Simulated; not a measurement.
Records of electronic-structure calculations.

## 3-layer 1T-SnO2 (AA) in a perpendicular field

The cell holds 9 atoms: 6 O and 3 Sn. Cell: a = 3.214 Å, b = 3.214 Å, c = 29.130 Å, α = 90.0°, β = 90.0°, γ = 120.0°. Regions: layer 1: 1T-SnO2, 3 atoms (2 O and 1 Sn); layer 2: 1T-SnO2, 3 atoms (2 O and 1 Sn); layer 3: 1T-SnO2, 3 atoms (2 O and 1 Sn). Vacuum lies along c.

```yaml
method: plane-wave DFT, PBE-D4, built-in PAW (and 4 further levels or steps)
program: unnamed code
settings_of_one_run: cutoff 420 eV, 18×18×1 k-mesh, smearing width 0.02585 eV, 3 layers, stack 3-layer 1T-SnO2 (AA), PAW set soft 2
cost: 13 runs, 6.1 min in all on 4 threads of AMD EPYC 9R14 (Zen 4), shared host (the runs of this entry)
notes: The program’s warnings: xc potential rough in thin density. Semilocal functionals give gaps that are too small, and excitons are not included. The field series itself is without spin-orbit coupling.
gap_without_field: 2.15 eV
ionisation_energy_upper_face: 8.22 eV
electron_affinity_upper_face: 6.08 eV
equivalent_conductor_thickness_atoms_held: 9.06 Å
equivalent_conductor_thickness_atoms_relaxed: 10.2 Å
```

The induced dipole equals that of a perfect conductor 9.06 Å thick, while the outer atoms lie 11.13 Å apart; an out-of-plane ε follows only once a thickness t is chosen, by 1 − 1/ε = 9.06 Å / t. The gap goes from 2.15 eV to 1.76 eV at -0.25 V/Å.

[Logs are printed without paths, hosts, clocks, repeated set-up lines and the standing remarks that a program may print on its own settings, such as how far it seeks lower states.]

[Hosts, paths, dates, database ids (printed as entryN), source tags and the programs' standing remarks are cut or masked in the printed files.]

[Maps of the electrostatic potential energy from the program leave out the sawtooth potential of an applied field or a dipole correction, so their vacuum need not be flat; planar profiles and work functions include it.]
